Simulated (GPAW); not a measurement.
# Ballistic transport through BN in line between two Fe chains, from relaxation to T(E)

Aim: the conductance of BN in line between two Fe chains after relaxation, and whether geometry, basis or functional moves it most.

Calculated with GPAW 26.7.0; GPAW LCAO, PAW setups; relaxation of the junction within the symmetry of its start, lead ends held, in the first sound run; inputs show where later runs differ.

### Step 1. The starting structure

The cell holds 14 atoms: 12 Fe, 1 B and 1 N. Cell: a = 9.000 Å, b = 9.000 Å, c = 29.707 Å, α = 90.0°, β = 90.0°, γ = 90.0°. Regions: left lead, 6 atoms (6 Fe); channel, 2 atoms (1 B and 1 N); right lead, 6 atoms (6 Fe). Vacuum lies along a and b. The structure is stacked along c, and the current runs across the ab planes.

### Step 2. Relaxation

Transmission follows bond lengths closely, so the atoms between the held lead ends are relaxed first, within whatever symmetry the start has.

The input, run.py:

```python
import json
from ase import Atoms
from ase.constraints import FixAtoms
from ase.optimize import BFGS
from gpaw import GPAW, FermiDirac

device = Atoms(
    ['Fe', 'Fe', 'Fe', 'Fe', 'Fe', 'Fe', 'B', 'N', 'Fe', 'Fe', 'Fe', 'Fe', 'Fe', 'Fe'],
    positions=[
        [4.50000, 4.50000, 1.13000],
        [4.50000, 4.50000, 3.39000],
        [4.50000, 4.50000, 5.65000],
        [4.50000, 4.50000, 7.91000],
        [4.50000, 4.50000, 10.17000],
        [4.50000, 4.50000, 12.43000],
        [4.50000, 4.50000, 14.31610],
        [4.50000, 4.50000, 15.59610],
        [4.50000, 4.50000, 17.27720],
        [4.50000, 4.50000, 19.53720],
        [4.50000, 4.50000, 21.79720],
        [4.50000, 4.50000, 24.05720],
        [4.50000, 4.50000, 26.31720],
        [4.50000, 4.50000, 28.57720]],
    cell=[[9.0, 0.0, 0.0], [0.0, 9.0, 0.0], [0.0, 0.0, 29.7072]],
    pbc=True,
    magmoms=[3.0, 3.0, 3.0, 3.0, 3.0, 3.0, 0.0, 0.0, 3.0, 3.0, 3.0, 3.0, 3.0, 3.0])

device.set_constraint(FixAtoms([0, 1, 2, 3, 4, 9, 10, 11, 12, 13]))
device.calc = GPAW(mode='lcao', basis='dzp', xc='PBE', h=0.18,
                   kpts={'size': (1, 1, 3), 'gamma': True},
                   symmetry={'tolerance': 1e-3, 'extra_ids': [1, 1, 1, 1, 1, 0, 0, 0, 0, 1, 1, 1, 1, 1]},
                   occupations=FermiDirac(0.1), maxiter=250,
                   mixer=dict(beta=0.05, nmaxold=8, weight=100.0),
                   convergence=dict(density=0.0001), txt='relax.txt')
path = []
opt = BFGS(device, maxstep=0.15)
opt.attach(lambda: path.append((device.get_potential_energy(), device.positions.tolist(), device.get_forces().tolist())))
relaxed = bool(opt.run(fmax=0.05, steps=50))
json.dump(dict(relaxed=relaxed, path=path, positions=device.positions.tolist(), moments=device.get_magnetic_moments().tolist(),
               forces=device.get_forces(apply_constraint=False).tolist()), open('result.json', 'w'))
```

Launch:

```bash
$ OMP_NUM_THREADS=1 OPENBLAS_NUM_THREADS=1 python run.py
```

Output:

```text
Step          Energy          fmax
BFGS:    0      -71.883593        2.971516
BFGS:    1      -72.001489        1.156126
BFGS:    2      -72.050016        1.374838
BFGS:    3      -72.072572        0.537927
BFGS:    4      -72.079016        0.223444
BFGS:    5      -72.080761        0.170446
BFGS:    6      -72.081348        0.113384
BFGS:    7      -72.082225        0.229996
BFGS:    8      -72.083136        0.232500
BFGS:    9      -72.083657        0.117240
BFGS:   10      -72.083792        0.038182
```

The job ended after 21 min (1 thread of Arm Neoverse V2, shared host; peak memory 1.6 GiB).

Step by step:

```
step  energy less that of the first step (eV)  largest force (eV/Å)
   1                                   0.0000                2.9715
   2                                  -0.1194                1.1561
   3                                  -0.1717                1.3748
   4                                  -0.1953                0.5379
   5                                  -0.2022                0.2234
   6                                  -0.2040                0.1704
   7                                  -0.2045                0.1134
   8                                  -0.2052                0.2300
   9                                  -0.2059                0.2325
  10                                  -0.2063                0.1172
  11                                  -0.2064                0.0382
```

The atoms that moved most (Å):

```
atom     dx     dy      dz  length
 Fe6  0.000  0.000  -0.107   0.107
 Fe9  0.000  0.000   0.068   0.068
  B7  0.000  0.000  -0.048   0.048
  N8  0.000  0.000  -0.039   0.039
```

The relaxed structure:

```cif
data_structure
_symmetry_space_group_name_H-M 'P 1'
_symmetry_Int_Tables_number 1
_cell_length_a 9.0000
_cell_length_b 9.0000
_cell_length_c 29.7072
_cell_angle_alpha 90.000
_cell_angle_beta 90.000
_cell_angle_gamma 90.000
_cell_volume 2406.28
loop_
_atom_site_label
_atom_site_type_symbol
_atom_site_fract_x
_atom_site_fract_y
_atom_site_fract_z
_atom_site_occupancy
Fe1 Fe 0.50000 0.50000 0.03804 1
Fe2 Fe 0.50000 0.50000 0.11411 1
Fe3 Fe 0.50000 0.50000 0.19019 1
Fe4 Fe 0.50000 0.50000 0.26627 1
Fe5 Fe 0.50000 0.50000 0.34234 1
Fe6 Fe 0.50000 0.50000 0.41481 1
B7 B 0.50000 0.50000 0.48028 1
N8 N 0.50000 0.50000 0.52368 1
Fe9 Fe 0.50000 0.50000 0.58386 1
Fe10 Fe 0.50000 0.50000 0.65766 1
Fe11 Fe 0.50000 0.50000 0.73373 1
Fe12 Fe 0.50000 0.50000 0.80981 1
Fe13 Fe 0.50000 0.50000 0.88589 1
Fe14 Fe 0.50000 0.50000 0.96196 1
```

This step gave:

| Quantity | Value |
| --- | --- |
| sum of the site moments | 37.37 μB |

Site moment by atom:

```
atom  site moment (μB)
 Fe1              3.12
 Fe2              3.11
 Fe3              3.11
 Fe4              3.12
 Fe5              3.10
 Fe6              3.04
  B7              0.01
  N8              0.05
 Fe9              3.16
Fe10              3.08
Fe11              3.15
Fe12              3.10
Fe13              3.11
Fe14              3.11
```

The relaxation lowered the energy of the cell by 0.206 eV (energies extrapolated to zero smearing; the optimiser's log prints free energies). The largest force left on a free atom is 0.038 eV/Å.

### Step 3. Double-zeta polarised basis

The script solves lead and junction separately, takes H and S in the orbital basis, and joins semi-infinite leads through their self-energies; the dzp basis is the working standard.

This step: GPAW LCAO, PAW setups; Landauer transmission from Green's functions with principal layers (ASE), zero bias (GPAW 26.7.0).

The input, run.py:

```python
import json
import numpy as np
from ase import Atoms
from ase.transport.calculators import TransportCalculator
from gpaw import GPAW, FermiDirac
from gpaw.lcao.tools import get_lcao_hamiltonian
from scipy.linalg import eigh

# The junction with lead layers at both ends, along the third cell vector
device = Atoms(
    ['Fe', 'Fe', 'Fe', 'Fe', 'Fe', 'Fe', 'B', 'N', 'Fe', 'Fe', 'Fe', 'Fe', 'Fe', 'Fe'],
    positions=[
        [4.50000, 4.50000, 1.13000],
        [4.50000, 4.50000, 3.39000],
        [4.50000, 4.50000, 5.65000],
        [4.50000, 4.50000, 7.91000],
        [4.50000, 4.50000, 10.17000],
        [4.50000, 4.50000, 12.32292],
        [4.50000, 4.50000, 14.26768],
        [4.50000, 4.50000, 15.55719],
        [4.50000, 4.50000, 17.34473],
        [4.50000, 4.50000, 19.53720],
        [4.50000, 4.50000, 21.79720],
        [4.50000, 4.50000, 24.05720],
        [4.50000, 4.50000, 26.31720],
        [4.50000, 4.50000, 28.57720]],
    cell=[[9.0, 0.0, 0.0], [0.0, 9.0, 0.0], [0.0, 0.0, 29.7072]],
    pbc=True,
    magmoms=[3.0, 3.0, 3.0, 3.0, 3.0, 3.0, 0.0, 0.0, 3.0, 3.0, 3.0, 3.0, 3.0, 3.0])

# One principal layer of the lead: the first 3 atoms of the device
lead = Atoms(
    ['Fe', 'Fe', 'Fe'],
    positions=[
        [4.50000, 4.50000, 1.13000],
        [4.50000, 4.50000, 3.39000],
        [4.50000, 4.50000, 5.65000]],
    cell=[[9.0, 0.0, 0.0], [0.0, 9.0, 0.0], [0.0, 0.0, 6.78]],
    pbc=True,
    magmoms=[3.0, 3.0, 3.0])

settings = dict(mode='lcao', basis='dzp', xc='PBE', h=0.18,
                occupations=FermiDirac(0.1), maxiter=250,
                mixer=dict(beta=0.05, nmaxold=8, weight=100.0),
                convergence=dict(density=0.0001))
energies = np.arange(-2, 2 + 1e-9, 0.025)
eta = 0.0001
n1, n2 = 1, 1
# k and -k transmit alike, so half of the mesh across the current serves
mesh = [(i, j) for i in range(n1) for j in range(n2) if (i, j) <= (-i % n1, -j % n2)]
weights = np.array([1 if (i, j) == (-i % n1, -j % n2) else 2 for i, j in mesh]) / (n1 * n2)


def ground_state(atoms, size, txt):
    atoms.calc = GPAW(kpts={'size': size, 'gamma': True}, symmetry={'tolerance': 1e-3}, txt=txt, **settings)
    atoms.get_potential_energy()
    return atoms.calc.get_fermi_level()


def blocks(atoms, fermi, points, nz, cells):
    """H - E_F S and S between cell 0 and the cells above it, at each point across the current."""
    kz = np.arange(nz) / nz
    calc = atoms.calc.fixed_density(kpts=[(*k, z) for k in points for z in kz], symmetry='off', txt=None)
    H, S = get_lcao_hamiltonian(calc)
    H = (H - fermi * S).reshape(len(H), len(points), nz, *S.shape[1:])
    S = S.reshape(H.shape[1:])
    phases = [np.exp(-2j * np.pi * kz * R) / nz for R in cells]
    return [(np.einsum('skzij,z->ksij', H, p), np.einsum('kzij,z->kij', S, p)) for p in phases]


def pair(a, b):
    return np.block([[a, b], [b.T.conj(), a]])


def count_channels(h, s, cells, nk=240):
    """Half the number of times that the lead's bands cross each energy, unfolded to its shortest repeat."""
    b = len(h) // cells
    bands = []
    for k in (np.arange(nk + 1) + 0.5) / nk:
        hk, sk = h[:b, :b].copy(), s[:b, :b].copy()
        for R in range(1, cells):
            phase, block = np.exp(2j * np.pi * k * R), slice(R * b, (R + 1) * b)
            hk += h[:b, block] * phase + (h[:b, block] * phase).T.conj()
            sk += s[:b, block] * phase + (s[:b, block] * phase).T.conj()
        w, u = eigh(sk)
        x = u[:, w > 1e-5] / w[w > 1e-5]**0.5  # drop near-dependent combinations
        bands.append(np.r_[eigh(x.T.conj() @ hk @ x, eigvals_only=True), [1e9] * (w <= 1e-5).sum()])
    below = np.array(bands)[:, :, None] < energies
    return (below[1:] != below[:-1]).sum((0, 1)) / 2


fermi_lead = ground_state(lead, (1, 1, 17), 'lead.txt')
fermi_device = ground_state(device, (1, 1, 3), 'device.txt')
T, channels, eigen, tail, misfit, shifts = [], [], [], 0.0, 0.0, []
for first in range(0, len(mesh), 283):
    points = [(i / n1, j / n2) for i, j in mesh[first:first + 283]]
    (H0k, S0k), (H1k, S1k), (H2k, _) = blocks(lead, fermi_lead, points, 5, range(3))
    [(Hk, Sk)] = blocks(device, fermi_device, points, 2, [0])
    tail = max(tail, abs(H2k).max())
    for H0, S0, H1, S1, H, S in zip(H0k, S0k, H1k, S1k, Hk, Sk):
        n = len(S0)
        # Shift the lead onto the potential of the device's first layer
        shift = ((H[:, 0, 0] - H0[:, 0, 0]) / S0[0, 0]).real.mean()
        shifts.append(shift)
        misfit = max(misfit, abs(H[:, :n, :n] - H0 - shift * S0).max())
        Tk, Ck, Ek = [], [], []
        for s in range(len(H)):
            t = s % len(H0)  # a lead without moments serves both spins
            h1, s1 = pair(H0[t] + shift * S0, H1[t] + shift * S1), pair(S0, S1)
            leads = dict(h1=h1, s1=s1, energies=energies, eta=eta, eta1=eta, eta2=eta)
            calc = TransportCalculator(h=H[s], s=S, eigenchannels=3, **leads)
            Tk.append(calc.get_transmission())
            Ek.append(np.sort(calc.eigenchannels_ne, axis=0)[::-1])
            Ck.append(count_channels(h1, s1, 6))
        T.append(Tk)
        channels.append(Ck)
        eigen.append(Ek)
T, channels = np.array(T), np.array(channels)
mean, open_channels = np.einsum('kse,k->se', T, weights), np.einsum('kse,k->se', channels, weights)

print(f'basis functions: device {len(S)}, principal layer {n}')
print(f'Fermi level: lead {fermi_lead:.4f} eV, device {fermi_device:.4f} eV; lead shifted by {np.mean(shifts):.4f} eV')
print(f'largest coupling past the next layer {tail:.2e} eV, largest misfit of the first layer {misfit:.3f} eV')
print('  E-E_F (eV)   ' + 'T up        T down      channels up  channels down')
for e, t, c in zip(energies, mean.T, open_channels.T):
    print(f'{e:10.3f}  ', *[f'{x:11.4e}' for x in t], *[f'{x:9.4f}' for x in c])

kT = 8.617333e-5 * 300
fine = np.linspace(energies[0], energies[-1], 4001)
both = np.exp(np.interp(fine, energies, np.log(np.maximum(mean.sum(0) * 2 / len(mean), 1e-30))))
fermi = lambda mu: 1 / (1 + np.exp(np.clip((fine - mu) / kT, -200, 200)))
slope = fermi(0) * (1 - fermi(0)) / kT
G = np.trapezoid(both * slope, fine) / 2
seebeck = -np.trapezoid(both * slope * fine, fine) / (2 * G * 300) * 1e6
print(f'conductance at 300 K: {G:.5g} G0 a cell; thermopower {seebeck:.4g} uV/K')
bias = [0.1, 0.2, 0.5, 1.0, 1.5, 2.0]
current = [38.74 * np.trapezoid(both * (fermi(V / 2) - fermi(-V / 2)), fine) for V in bias]
for V, I in zip(bias, current):
    print(f'current from the zero-bias T(E) at {V} V: {I:.5g} uA')
zero = abs(energies).argmin()
json.dump(dict(energies=energies.tolist(), T=mean.tolist(), channels=open_channels.tolist(), G=G, seebeck=seebeck,
               bias=bias, current=current, tail=tail, misfit=misfit, shift=np.mean(shifts), n_device=len(S), n_lead=n,
               fermi=[fermi_lead, fermi_device], energy=device.get_potential_energy(),
               moments=device.get_magnetic_moments().tolist(), mesh=mesh, weights=weights.tolist(),
               T_k=T[:, :, zero].tolist(), eigen=np.array(eigen[0]).tolist()), open('result.json', 'w'))
```

Output:

```text
basis functions: device 206, principal layer 45
Fermi level: lead -1.7343 eV, device -2.0875 eV; lead shifted by 0.0302 eV
largest coupling past the next layer 5.77e-05 eV, largest misfit of the first layer 0.138 eV
  E-E_F (eV)   T up        T down      [channel counts left out]
    -2.000    1.7192e+00  8.5263e-02
    -1.975    1.7089e+00  8.4140e-02
    -1.950    1.7010e+00  8.3027e-02
    -1.925    1.6964e+00  8.1924e-02
    -1.900    1.6952e+00  8.0829e-02
    -1.875    1.6977e+00  7.9743e-02
    -1.850    1.7036e+00  7.8664e-02
    -1.825    1.7125e+00  7.7591e-02
    -1.800    1.7238e+00  7.6524e-02
    -1.775    1.7366e+00  7.5463e-02
    -1.750    1.7504e+00  7.4406e-02
    -1.725    1.7636e+00  7.3352e-02
    -1.700    1.7756e+00  7.2301e-02
    -1.675    1.7857e+00  7.1252e-02
    -1.650    1.7933e+00  7.0203e-02
    -1.625    1.7980e+00  6.9154e-02
[...]
1.825    6.7729e-02  1.4873e+00
     1.850    6.7688e-02  1.3528e+00
     1.875    6.7647e-02  1.0996e+00
     1.900    6.7605e-02  6.9514e-01
     1.925    6.7561e-02  2.2025e-01
     1.950    6.7517e-02  6.3255e-02
     1.975    6.7471e-02  6.3328e-02
     2.000    6.7423e-02  6.3383e-02
conductance at 300 K: 0.49654 G0 a cell; thermopower 1.291 uV/K
current from the zero-bias T(E) at 0.1 V: 3.8506 uA
current from the zero-bias T(E) at 0.2 V: 7.7219 uA
current from the zero-bias T(E) at 0.5 V: 19.63 uA
current from the zero-bias T(E) at 1.0 V: 40.691 uA
current from the zero-bias T(E) at 1.5 V: 61.889 uA
current from the zero-bias T(E) at 2.0 V: 83.481 uA
```

The job ended after 8.6 min (1 thread; peak memory 1.8 GiB).

This step gave:

```
conductance                                    : 0.4965 G₀
largest coupling past the next principal layer : 5.77e-5 eV
largest misfit of the first principal layer    : 0.1383 eV
shift that aligns the lead                     : 0.03020 eV
basis functions of the junction                : 206
basis functions of a principal layer           : 45
transmission at the Fermi level, spin up       : 0.09581
transmission at the Fermi level, spin down     : 0.8947
```

Each spin. The transmission, zone mean by energy, zero at the Fermi level:

```
energy (eV)  T, spin up  T, spin down
     -2.000        1.72        0.0853
     -1.800        1.72        0.0765
     -1.600        1.80        0.0681
     -1.400        1.74        0.0595
     -1.200        1.44         0.759
     -1.000       0.218         0.768
     -0.800       0.165         0.768
     -0.600       0.138         0.936
     -0.400       0.120          1.03
     -0.200       0.107         0.961
      0.000      0.0958         0.895
      0.200      0.0875         0.908
      0.400      0.0811         0.966
      0.600      0.0765          1.05
      0.800      0.0731          1.16
      1.000      0.0709          1.29
      1.200      0.0695          1.42
      1.400      0.0686          1.51
      1.600      0.0681          1.57
      1.725      0.0679          1.60
      1.800      0.0678          1.55
      2.000      0.0674        0.0634
```

Not self-consistent under bias; the bias window is split evenly. Table of current through one cell, from the zero-bias transmission by bias:

```
bias (V)  current through one cell, from the zero-bias transmission (μA)
   0.100                                                            3.85
   0.200                                                            7.72
   0.500                                                            19.6
   1.000                                                            40.7
   1.500                                                            61.9
   2.000                                                            83.5
```

The transmission of the three most open eigenchannels by energy, zero at the Fermi level:

```
energy (eV)  channel 1 up  channel 2 up  channel 3 up  channel 1 down  channel 2 down  channel 3 down
     -2.000         0.715         0.715         0.289          0.0853               0               0
     -1.800         0.764         0.764         0.196          0.0765               0               0
     -1.600         0.812         0.812         0.175          0.0681               0               0
     -1.400         0.767         0.767         0.202          0.0595               0               0
     -1.200         0.561         0.439         0.439           0.355           0.355          0.0496
     -1.000         0.218        1.7e-9        1.7e-9           0.367           0.367          0.0341
     -0.800         0.165             0             0           0.353           0.353          0.0614
     -0.600         0.138             0             0           0.431           0.431          0.0737
     -0.400         0.120             0             0           0.481           0.481          0.0709
     -0.200         0.107             0             0           0.446           0.446          0.0681
      0.000        0.0958             0             0           0.411           0.411          0.0725
      0.200        0.0875             0             0           0.416           0.416          0.0758
      0.400        0.0811             0             0           0.446           0.446          0.0750
      0.600        0.0765             0             0           0.486           0.486          0.0754
      0.800        0.0731             0             0           0.541           0.541          0.0755
      1.000        0.0709             0             0           0.610           0.610          0.0744
      1.200        0.0695             0             0           0.673           0.673          0.0738
      1.400        0.0686             0             0           0.720           0.720          0.0731
      1.600        0.0681             0             0           0.757           0.757          0.0545
      1.800        0.0678             0             0           0.746           0.746          0.0622
      2.000        0.0674             0             0          0.0634         3.8e-10         3.8e-10
```

Couplings past the next layer reach 5.8e-5 eV, small enough to drop; the matrix elements of the cell's first layer differ from the bulk lead's by up to 0.14 eV. That layer keeps its own values in the calculation, and only beyond it is the lead taken as perfect. The Fermi levels of lead and junction count from different zeros of potential, one for each periodic cell; with both set to zero, the small remaining shift is what aligns them. By hand: G = 0.4965 × 77.48 μS = 38.5 μS, a resistance of 26.0 kΩ; at 0.1 V a linear junction would pass 3.85 μA, and the integral over the bias window gives 3.85 μA.

(Continued in part 2 of 3.)

[Logs are printed without paths, hosts, clocks, repeated set-up lines and the standing remarks that a program may print on its own settings, such as how far it seeks lower states.]

[Hosts, paths, dates, database ids (printed as entryN), source tags and the programs' standing remarks are cut or masked in the printed files.]
